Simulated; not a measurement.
## Lattice dynamics of RbH (model cell, started as zinc blende)

Task: relax RbH (model cell, started as zinc blende), then find its harmonic phonons.

Method: DFT PBE, scalar-relativistic, plane waves, PAW; PAW set soft_1.

The structure was built from a prototype and need not be the compound's stable phase.

## 1. Set-up

The structure is cubic, space group F-43m (No. 216). The conventional cell has a = 6.339 Å, b = 6.339 Å, c = 6.339 Å, α = 90.00°, β = 90.00°, γ = 90.00°. Nearest to Rb lie 4 H at 2.74 Å. H has 4 Rb at 2.74 Å nearest. Farther neighbours are not listed.

## 2. Bringing the structure to rest

Harmonic phonons are second derivatives at a point where the forces vanish, and they are wanted at zero stress, so atoms and cell are relaxed first.

Contents of input.yaml:

```yaml
crystal:
  lattice:
    - [0.0, 3.16942, 3.16942]
    - [3.16942, 0.0, 3.16942]
    - [3.16942, 3.16942, 0.0]
  atoms:
    - { symbol: Rb, position: [0.0, 0.0, 0.0] }
    - { symbol: H, position: [0.25, 0.25, 0.25] }
kpoints:
  mp_grid: { grid: [6, 6, 6] }
hamiltonian:
  xc: pbe
  pseudopotentials: { kind: paw, paw: { folder: soft_1 } }
scf:
  occupations: { method: gaussian, width: 0.02 }
output:
  forces: true
  stress: true
  eigenvalues: true
  write_density: true
  write_potential: true
  elf: true
  volumetric_format: npy
relax:
  adjacent_minimum: "off"
  f_tol: 0.005
  max_steps: 80
  cell: { stress_tol: 0.05 }
```

On the command line:

```bash
dft run input.yaml --threads 4 --pin off --max-ram 10240MiB --backend cpu --events-out ev --progress --plain --runs-dir out
```

Numbers of over 12 decimals in the logs are rounded to 6 here.

The program printed:

```text
Engine: dft, x86_64-unknown-linux-gnu
Pseudopotentials: kind: paw
Pseudopotential: Rb, paw, valence charge 9, recommended cutoff 420 eV (normal), soft_1/Rb.paw
Pseudopotential: H, paw, valence charge 1, recommended cutoff 420 eV (normal), soft_1/H.paw
Functional definition: PBE
  parameter kappa = 0.804
  parameter beta = 0.066725
  exchange = pbe_x(kappa = kappa, mu = beta*pi^2/3)
  correlation = pbe_c(beta = beta)
Crystal: 2 atoms, lattice volume = 63.675 Å³
Basis set: ecut = 420 eV, 1243 PW (Γ), exchange–correlation on 60×60×60 points (8 copies of the dense FFT grid, shifted against one another)
Bands: 9, of which v1, the nominal top of the filled ones, is band 5 counted from 1 (4 counted from 0)
Symmetry: 24 space group operations
Space group: F-43m (ITA 216), of the structure as read, at distance tolerance 4.0e-5 Å
k-points: 16 of 216 (time reversal used)
Non-local potential: Rb, projectors of the file, l = 0: 3, l = 1: 2, l = 2: 2
Non-local potential: H, projectors of the file, l = 0: 2, l = 1: 1
PAW form: soft (Blöchl's): semilocal exchange-correlation on the pseudo side does not see the compensation charge
PAW one-centre angular grid: Rb, 110 points (default); XC on 64 Gauss nodes
PAW one-centre angular grid: H, 110 points (default); XC on 64 Gauss nodes
Initial density: superposition of atomic densities (chi_scale 0.1, normalization cell, long waves kept (reshape's long-wave potential 0.00 eV rms))
Initial wavefunctions: pseudopotential atomic-orbital guess
Functional: x = pbe(κ = 0.804, μ = 0.219515), c = pbe(β = 0.066725)
SCF iter   1: F=—  HF=-3284.044066 eV  |F-HF|=—  |Δ(HF+E_count)|=         —  Δρ=4.31e-2  dr2=1.90e0  ethr=3.10e-3  ⟨swp⟩=7.5  Hψ=1176  notcnv=0
preconditioner: auto → none  [insulator: Δε(μ)=4.780 eV  Ē_g=13.579 eV  σ=0.020 eV  W_gap=1.00  n_scr=14 (ndim 8)  ℏωp=13.2 eV  f_vac=0.000  D(μ)=0.00/eV (n_scr^D=0)  ε∞_Penn≈1.9]
SCF iter   2: F=—  HF=-3283.391620 eV  |F-HF|=—  |Δ(HF+E_count)|=   6.52e-1  Δρ=6.83e-3  dr2=6.60e-2  ethr=3.10e-3  ⟨swp⟩=2.8  Hψ=379  notcnv=0
SCF iter   3: F=—  HF=-3283.404065 eV  |F-HF|=—  |Δ(HF+E_count)|=   1.24e-2  Δρ=3.48e-3  dr2=6.26e-3  ethr=6.60e-4  ⟨swp⟩=2.0  Hψ=352  notcnv=0
SCF iter   4: F=—  HF=-3283.411894 eV  |F-HF|=—  |Δ(HF+E_count)|=   7.83e-3  Δρ=3.81e-4  dr2=1.23e-4  ethr=6.26e-5  ⟨swp⟩=3.0  Hψ=274  notcnv=0
SCF iter   5: F=—  HF=-3283.412051 eV  |F-HF|=—  |Δ(HF+E_count)|=   1.57e-4  Δρ=4.37e-5  dr2=1.23e-6  ethr=1.23e-6  ⟨swp⟩=2.1  Hψ=275  notcnv=0
SCF iter   6: F=—  HF=-3283.412063 eV  |F-HF|=—  |Δ(HF+E_count)|=   1.23e-5  Δρ=8.32e-6  dr2=5.69e-8  ethr=1.00e-9  ⟨swp⟩=13.6  Hψ=1353  notcnv=0
SCF iter   7: F=-3283.412063 eV  HF=-3283.412063 eV  |F-HF|=4.87e-10  |Δ(HF+E_count)|=   3.78e-9  Δρ=9.57e-7  dr2=3.77e-10  ethr=5.69e-10  ⟨swp⟩=6.6  Hψ=821  notcnv=0
SCF 1 converged in 7 iterations: F = -3283.412063 eV  dr2 = 3.77e-10
  greatest PAW one-centre occupation: 0.974 electrons in one spin orbital (limit 2), on the Rb atom at site 0 (counted from 0), in its partial waves of l = 0
relax step   1: F+E_penalty+E_count = -3283.41206346 eV  Δ(F+E_penalty+E_count) = +0.000e0 eV  max|allowed force component| = 1.651e-16 eV/Å  Δτ_max = 0.0000 Å  P = +1.208 GPa  Ω = 63.675 Å³  (7 SCF iters, dr2 threshold 1.00e-7 eV, accepted)
Crystal: 2 atoms, lattice volume = 67.892 Å³
Basis set: ecut = 420 eV, 1363 PW (Γ), exchange–correlation on 60×60×60 points (8 copies of the dense FFT grid, shifted against one another)
Initial density: handed on by an earlier stage of this run
Initial wavefunctions: those handed on with the density
iter 1 solved again at ethr=9.61e-5 eV; its pass at ethr=3.10e-3 eV (dr2=9.61e-3 eV) is discarded
SCF iter   1: F=—  HF=-3283.435886 eV  |F-HF|=—  |Δ(HF+E_count)|=         —  Δρ=3.03e-3  dr2=9.88e-3  ethr=9.61e-5  ⟨swp⟩=1.2  Hψ=1288  notcnv=0
preconditioner: auto → none  [insulator: Δε(μ)=3.324 eV  Ē_g=13.643 eV  σ=0.020 eV  W_gap=1.00  n_scr=14 (ndim 8)  ℏωp=12.7 eV  f_vac=0.207  D(μ)=0.00/eV (n_scr^D=0)  ε∞_Penn≈1.9]
SCF iter   2: F=—  HF=-3283.433011 eV  |F-HF|=—  |Δ(HF+E_count)|=   2.88e-3  Δρ=4.50e-4  dr2=2.57e-4  ethr=9.61e-5  ⟨swp⟩=2.0  Hψ=224  notcnv=0
SCF iter   3: F=—  HF=-3283.433247 eV  |F-HF|=—  |Δ(HF+E_count)|=   2.37e-4  Δρ=2.16e-4  dr2=3.07e-5  ethr=2.57e-6  ⟨swp⟩=2.0  Hψ=224  notcnv=0
SCF iter   4: F=—  HF=-3283.433341 eV  |F-HF|=—  |Δ(HF+E_count)|=   9.36e-5  Δρ=1.65e-5  dr2=2.77e-7  ethr=3.07e-7  ⟨swp⟩=2.1  Hψ=261  notcnv=0
SCF iter   5: F=-3283.433342 eV  HF=-3283.433342 eV  |F-HF|=2.81e-8  |Δ(HF+E_count)|=   1.17e-6  Δρ=3.19e-6  dr2=5.15e-9  ethr=2.00e-9  ⟨swp⟩=12.0  Hψ=1190  notcnv=0
SCF 2 converged in 5 iterations: F = -3283.433342 eV  dr2 = 5.15e-9
relax step   2: F+E_penalty+E_count = -3283.43334208 eV  Δ(F+E_penalty+E_count) = -2.128e-2 eV  max|allowed force component| = 2.207e-16 eV/Å  Δτ_max = 0.0000 Å  P = +0.483 GPa  Ω = 67.892 Å³  energy of the carried Pulay correction = -5.380e-4 eV  (5 SCF iters, dr2 threshold 2.00e-7 eV, accepted)
Crystal: 2 atoms, lattice volume = 71.026 Å³
Basis set: ecut = 420 eV, 1411 PW (Γ), exchange–correlation on 60×60×60 points (8 copies of the dense FFT grid, shifted against one another)
iter 1 solved again at ethr=4.44e-5 eV; its pass at ethr=3.10e-3 eV (dr2=4.44e-3 eV) is discarded
SCF iter   1: F=—  HF=-3283.439184 eV  |F-HF|=—  |Δ(HF+E_count)|=         —  Δρ=1.99e-3  dr2=4.55e-3  ethr=4.44e-5  ⟨swp⟩=1.1  Hψ=1276  notcnv=0
preconditioner: auto → none  [insulator: Δε(μ)=3.359 eV  Ē_g=13.591 eV  σ=0.020 eV  W_gap=1.00  n_scr=14 (ndim 8)  ℏωp=12.5 eV  f_vac=0.210  D(μ)=0.00/eV (n_scr^D=0)  ε∞_Penn≈1.8]
SCF iter   2: F=—  HF=-3283.437983 eV  |F-HF|=—  |Δ(HF+E_count)|=   1.20e-3  Δρ=2.92e-4  dr2=1.20e-4  ethr=4.44e-5  ⟨swp⟩=2.0  Hψ=224  notcnv=0
SCF iter   3: F=—  HF=-3283.438108 eV  |F-HF|=—  |Δ(HF+E_count)|=   1.25e-4  Δρ=1.44e-4  dr2=1.54e-5  ethr=1.20e-6  ⟨swp⟩=2.0  Hψ=217  notcnv=0
SCF iter   4: F=-3283.438151 eV  HF=-3283.438151 eV  |F-HF|=4.34e-7  |Δ(HF+E_count)|=   4.29e-5  Δρ=1.06e-5  dr2=1.25e-7  ethr=2.00e-9  ⟨swp⟩=9.6  Hψ=1255  notcnv=0
SCF 3 converged in 4 iterations: F = -3283.438151 eV  dr2 = 1.25e-7
relax step   3: F+E_penalty+E_count = -3283.43815143 eV  Δ(F+E_penalty+E_count) = -4.809e-3 eV  max|allowed force component| = 1.470e-16 eV/Å  Δτ_max = 0.0000 Å  P = +0.061 GPa  Ω = 71.026 Å³  energy of the carried Pulay correction = -9.161e-4 eV  (4 SCF iters, dr2 threshold 2.00e-7 eV, accepted)
[...]
relax step   4: F+E_penalty+E_count = -3283.43819327 eV  Δ(F+E_penalty+E_count) = -4.184e-5 eV  max|allowed force component| = 1.285e-16 eV/Å  Δτ_max = 0.0000 Å  P = +0.005 GPa  Ω = 71.501 Å³  energy of the carried Pulay correction = -9.719e-4 eV  (4 SCF iters, dr2 threshold 9.25e-9 eV, accepted)
Basis set: ecut = 420 eV, 1411 PW (Γ), exchange–correlation on 64×64×64 points (8 copies of the dense FFT grid, shifted against one another)
Initial wavefunctions: pseudopotential atomic-orbital guess (no wavefunctions were taken with the density)
iter 1 solved again at ethr=2.30e-7 eV; its pass at ethr=3.10e-3 eV (dr2=2.30e-5 eV) is discarded
SCF iter   1: F=—  HF=-3283.435377 eV  |F-HF|=—  |Δ(HF+E_count)|=         —  Δρ=2.93e-4  dr2=2.88e-6  ethr=2.30e-7  ⟨swp⟩=3.4  Hψ=1652  notcnv=0
preconditioner: auto → none  [insulator: Δε(μ)=3.408 eV  Ē_g=13.565 eV  σ=0.020 eV  W_gap=1.00  n_scr=14 (ndim 8)  ℏωp=12.4 eV  f_vac=0.193  D(μ)=0.00/eV (n_scr^D=0)  ε∞_Penn≈1.8]
SCF iter   2: F=—  HF=-3283.438328 eV  |F-HF|=—  |Δ(HF+E_count)|=   2.95e-3  Δρ=1.46e-4  dr2=6.22e-7  ethr=2.88e-8  ⟨swp⟩=2.0  Hψ=272  notcnv=0
SCF iter   3: F=—  HF=-3283.439571 eV  |F-HF|=—  |Δ(HF+E_count)|=   1.24e-3  Δρ=1.59e-5  dr2=7.52e-8  ethr=6.22e-9  ⟨swp⟩=2.0  Hψ=273  notcnv=0
SCF iter   4: F=—  HF=-3283.439581 eV  |F-HF|=—  |Δ(HF+E_count)|=   9.73e-6  Δρ=5.91e-6  dr2=3.63e-9  ethr=7.52e-10  ⟨swp⟩=2.1  Hψ=204  notcnv=0
SCF iter   5: F=—  HF=-3283.439582 eV  |F-HF|=—  |Δ(HF+E_count)|=   1.21e-6  Δρ=2.28e-6  dr2=4.21e-10  ethr=3.63e-11  ⟨swp⟩=2.1  Hψ=209  notcnv=0
SCF iter   6: F=—  HF=-3283.439582 eV  |F-HF|=—  |Δ(HF+E_count)|=   2.24e-7  Δρ=5.67e-7  dr2=8.30e-11  ethr=4.21e-12  ⟨swp⟩=2.1  Hψ=209  notcnv=0
SCF iter   7: F=-3283.439582 eV  HF=-3283.439582 eV  |F-HF|=3.26e-10  |Δ(HF+E_count)|=   1.46e-8  Δρ=1.21e-7  dr2=2.00e-11  ethr=1.00e-12  ⟨swp⟩=6.9  Hψ=601  notcnv=0
SCF 5 converged in 7 iterations: F = -3283.439582 eV  dr2 = 2.00e-11
relax step   5: F+E_penalty+E_count = -3283.43958226 eV  Δ(F+E_penalty+E_count) = -1.389e-3 eV  max|allowed force component| = 1.655e-16 eV/Å  Δτ_max = 0.0000 Å  P = +0.021 GPa  Ω = 71.501 Å³  stress off target by 2.13e-2 GPa  SCF on the basis re-selected at this cell (its energy is not comparable with the rows above)  (7 SCF iters)
basis re-selected at this cell: Δ(F+E_penalty+E_count) = -1.389e-3 eV, ΔP = +0.017 GPa vs the last step (what re-selecting the basis moved, of the pressure what is left beyond the Pulay correction that the steps carried, after the strain that the cell walked since its last selection, with what the two solves' SCF thresholds leave and, on support functions, any second-order correction that the steps lacked; it is no measure of the basis error at this ecutwfc). The dense FFT grid was sized anew with the basis: this SCF ran on 32×32×32 points, the steps before it on 30×30×30, so part of this shift can come from that change (see relax.cell in the input reference). [rest of the remark cut]
SCF converged after 7 iterations
Free energy (F): -3283.439582 eV
Harris-Foulkes:  -3283.439582 eV  (|F-HF|=3.26e-10)
Internal energy: -3283.439582 eV  (E = F + TS)
E sigma→0 (E₀):  -3283.439582 eV
Fermi energy:    2.447140 eV
--- Per-component energies (eV) ---
  E_band       = -106.579902
  E_kinetic    = 193.468707
  E_local      = -658.687724  (includes V_loc(G=0)·N_el)
  E_nonlocal   = 188.174430
  E_hartree    = 175.994504
  E_xc         = -132.911799
  E_vxc        = -140.596773  (∫ρ·V_xc dr)
  E_paw        = -2622.865099  (= ΣΔE_a)
  E_vpaw       = -40.926674  (= ΣTr[D̂ρ^β])
  E_aug_tail   = -0.000875  (compensation charges beyond the density's cutoff)
  E_ewald      = -426.611727
  E_smearing   = -0.000000  (= −TS)
  E_closure    = -0.000000  (closes the sum)
  Σ components = -3283.439582   (vs F -3283.439582, Δ=0.00e0)
--- Forces (eV/Å), atoms counted from 1 ---
  atom   1  Rb    -0.00000000     0.00000000     0.00000000
  atom   2  H     -0.00000000     0.00000000     0.00000000
  max |Σ_I F_I| component: 3.35e-16 eV/Å
--- Stress (GPa, compression-positive) ---
        0.021302       0.000000       0.000000
        0.000000       0.021302      -0.000000
        0.000000      -0.000000       0.021302
  P = ⅓ Tr σ = 0.0213 GPa (0.213 kbar)
--- Band table (eV; the first three rows and the last of 16) ---
  k-point 0: bands = ["-25.3471", "-9.3616", "-9.3616", "-9.3616", "-0.5842", "5.6356", "7.0497", "7.0497", "7.0497"]
  k-point 1: bands = ["-25.3440", "-9.4225", "-9.3688", "-9.3688", "-0.3341", "4.9243", "7.1911", "7.1911", "7.9409"]
  k-point 2: bands = ["-25.3377", "-9.5395", "-9.3833", "-9.3833", "0.1743", "4.3936", "7.1122", "7.1122", "8.1854"]
  k-point 15: bands = ["-25.3303", "-9.5541", "-9.4747", "-9.4407", "0.7429", "4.5927", "5.5746", "6.8840", "9.1306"]
--- Relaxed structure (4 steps of the walk, 4 accepted, 1 SCFs on fresh bases) ---
  F+E_penalty+E_count = -3283.43958226 eV   max|allowed force component| = 1.655e-16 eV/Å   (the final SCF, on the basis selected at the relaxed cell)
  cell:  # Å, volume = 71.5015 Å³
    - [0, 3.294289, 3.294289]
    - [3.294289, 0, 3.294289]
    - [3.294289, 3.294289, 0]
  atoms:
    - { symbol: Rb, position: [0, 0, 0] }
    - { symbol: H, position: [0.25, 0.25, 0.25] }
```

It took 2 s on 4 threads of Intel Xeon Platinum 8488C (Sapphire Rapids), shared host; peak memory 0.48 GiB.

Relaxation path:

```
step  energy less that of the first step (eV)  largest force component (eV/Å)  pressure (GPa)  volume (Å³)
   1                                   0.0000                          0.0000            1.21        63.68
   2                                  -0.0213                          0.0000            0.48        67.89
   3                                  -0.0261                          0.0000            0.06        71.03
   4                                  -0.0261                          0.0000            0.00        71.50
  5*                                  -0.0275                          0.0000            0.02        71.50
```

Relaxation steps marked * repeat the geometry before them on a plane-wave basis chosen anew for their cell, so energy and pressure can jump there.

Forces are held to the 24 operations that the run works with; a distortion that breaks them can't arise in this run.

```csv
"conventional cell, symmetrised",before,after,change
a (Å),6.339,6.589,+3.9 %
b (Å),6.339,6.589,+3.9 %
c (Å),6.339,6.589,+3.9 %
volume (Å³/atom),31.84,35.75,+12.3 %
```

Final coordinates:

```cif
data_structure
_symmetry_space_group_name_H-M 'P 1'
_symmetry_Int_Tables_number 1
_cell_length_a 4.6588
_cell_length_b 4.6588
_cell_length_c 4.6588
_cell_angle_alpha 60.000
_cell_angle_beta 60.000
_cell_angle_gamma 60.000
_cell_volume 71.50
loop_
_atom_site_label
_atom_site_type_symbol
_atom_site_fract_x
_atom_site_fract_y
_atom_site_fract_z
_atom_site_occupancy
Rb1 Rb 0.00000 0.00000 0.00000 1
H2 H 0.25000 0.25000 0.25000 1
```

This step gave:

```
pressure           : 0.02130 GPa
gap on the k-mesh  : 3.407 eV
volume per atom    : 35.75 Å³
direct gap on mesh : 3.407 eV
```

Valence density in the ac plane of a cell with a along [110], b along [-110] and c along [001] of the cube at fractional y = 0.000, with atoms of Rb and H within 0.2 Å of it. It is the smooth field of the valence electrons, not physical close to the nuclei.

Ten even steps from '_' (0.0 e/Å³) to '@' (2.0 e/Å³), each cell a mean:
```
%%@@++..____________--%%@@%%@@++..____________--%%@@
%%**::______________..==%%%%**::______________..==%%
--::________....______..::--::________....______..::
__________::==--..__________________::==--..________
__________::**==..__________________::**==..________
__________..::::____________________..::::__________
____________________________________________________
____________________________________________________
____________________________________________________
____________________________________________________
____________________________________________________
____________________________________________________
____________________________________________________
____________________________________________________
..______________________....______________________..
++==..________________::++++==..________________::++
@@%%==..____________::**@@@@%%==..____________::**@@
##@@**..____________--%%%%##@@**..____________--%%%%
```
Columns run along a (9.3 Å), rows up along c (6.6 Å), edges of the conventional cell, whose origin can differ from the input's. Atoms in or near the plane, at fractional coordinates: Rb at (0.50, 0.00), Rb at (0.00, 0.00), H at (0.75, 0.75), H at (0.25, 0.75).

Electrostatic potential energy in the ac plane of a cell with a along [110], b along [-110] and c along [001] of the cube at fractional y = 0.000, with atoms of Rb and H within 0.2 Å of it. With pseudopotentials it is smooth inside the atoms' cores, unlike the true potential.

Ten even steps from '0' (-90 eV) to '9' (6 eV), each cell a mean:
```
01799999998400179999999840
36899999999743689999999974
88999999999988899999999998
99999978999999999997899999
99999867999999999986799999
99999989999999999998999999
99999999999999999999999999
99999999999999999999999999
99999999999999999999999999
99999999999999999999999999
99999999999999999999999999
99999999999999999999999999
99999999999999999999999999
99999999999999999999999999
99999999999999999999999999
68899999999876889999999987
03799999998610379999999861
00699999998300069999999830
```
Columns run along a (9.3 Å; values clipped at the 3rd and 97th percentile), rows up along c (6.6 Å), edges of the conventional cell, whose origin can differ from the input's. Atoms in or near the plane, at fractional coordinates: Rb at (0.50, 0.00), Rb at (0.00, 0.00), H at (0.75, 0.75), H at (0.25, 0.75).

ELF in the ac plane of a cell with a along [110], b along [-110] and c along [001] of the cube at fractional y = 0.000, with atoms of Rb and H within 0.2 Å of it. It is the smooth field of the valence electrons, not physical close to the nuclei.

Ten even steps from '_' (0.02 × 1e-1) to '@' (9.99 × 1e-1), each cell a mean:
```
--##%%++....++--__::##%%++--##%%++....++--__::##%%++
%%%%**::..++@@%%::..++%%%%%%%%**::..++@@%%::..++%%%%
##**--..==@@@@@@##::..++####**--..==@@@@@@##::..++##
==::__::%%@@@@@@@@++....--==::__::%%@@@@@@@@++....--
____..**@@@@@@@@@@%%--________..**@@@@@@@@@@%%--____
____--%%@@@@@@@@@@@@**..______--%%@@@@@@@@@@@@**..__
____--%%@@@@@@@@@@@@**..______--%%@@@@@@@@@@@@**..__
____..==####%%%%##**--________..==####%%%%##**--____
______..::::----::..____________..::::----::..______
____________________________________________________
____________________________________________________
____________________________________________________
____________________________________________________
....____________________......____________________..
**++--..____________::==****++--..____________::==**
%%%%##==..________::**%%%%%%%%##==..________::**%%%%
**%%%%**..________==##%%##**%%%%**..________==##%%##
..**%%**..________==%%%%--..**%%**..________==%%%%--
```
Columns run along a (9.3 Å), rows up along c (6.6 Å), edges of the conventional cell, whose origin can differ from the input's. Atoms in or near the plane, at fractional coordinates: Rb at (0.50, 0.00), Rb at (0.00, 0.00), H at (0.75, 0.75), H at (0.25, 0.75).

In this step the volume went from 31.84 to 35.75 Å³/atom.

## 3. Bringing the structure to rest

The relaxation is repeated from its end on the same settings, as a check that it has come to rest.

input.yaml, the sections that differ from step 2:

```yaml
crystal:
  lattice:
    - [0.0, 3.2942885627, 3.2942885627]
    - [3.2942885627, 0.0, 3.2942885627]
    - [3.2942885627, 3.2942885627, 0.0]
  atoms:
    - { symbol: Rb, position: [0.0, 0.0, 0.0] }
    - { symbol: H, position: [0.25, 0.25, 0.25] }
output:
  forces: true
  stress: true
  eigenvalues: true
# kpoints, hamiltonian, scf, relax: as in step 2
```

The program printed:

```text
[...]
Crystal: 2 atoms, lattice volume = 71.501 Å³
Basis set: ecut = 420 eV, 1411 PW (Γ), exchange–correlation on 64×64×64 points (8 copies of the dense FFT grid, shifted against one another)
Bands: 9, of which v1, the nominal top of the filled ones, is band 5 counted from 1 (4 counted from 0)
Symmetry: 24 space group operations
[...]
k-points: 16 of 216 (time reversal used)
[...]
P = ⅓ Tr σ = 0.0213 GPa (0.213 kbar)
--- Band table (eV; the first three rows and the last of 16) ---
[...]
--- Relaxed structure (1 steps of the walk, 1 accepted, 1 SCFs on fresh bases) ---
[...]
cell:  # Å, volume = 71.5015 Å³
    - [0.0, 3.2942885627, 3.2942885627]
    - [3.2942885627, 0.0, 3.2942885627]
    - [3.2942885627, 3.2942885627, 0.0]
  atoms:
    - { symbol: Rb, position: [0.0, 0.0, 0.0] }
    - { symbol: H, position: [0.25, 0.25, 0.25] }
[key lines of the parts left out:]
SCF converged after 5 iterations
Free energy (F): -3283.439582 eV
Fermi energy:    2.447132 eV
```

Run time: 0.71 s. Hardware: 4 threads; peak memory 0.46 GiB; 2.1 s of CPU time.

Little changed from the start: no atom moved by 0.005 Å and no cell edge by 0.1 %.

This step gave:

```yaml
pressure: 0.02131 GPa
```

In this step the volume went from 35.75 to 35.75 Å³/atom.

(Continued in part 2 of 3.)

[Logs are printed without paths, hosts, clocks, repeated set-up lines and the standing remarks that a program may print on its own settings, such as how far it seeks lower states.]

[Hosts, paths, dates, database ids (printed as entryN), source tags and the programs' standing remarks are cut or masked in the printed files.]
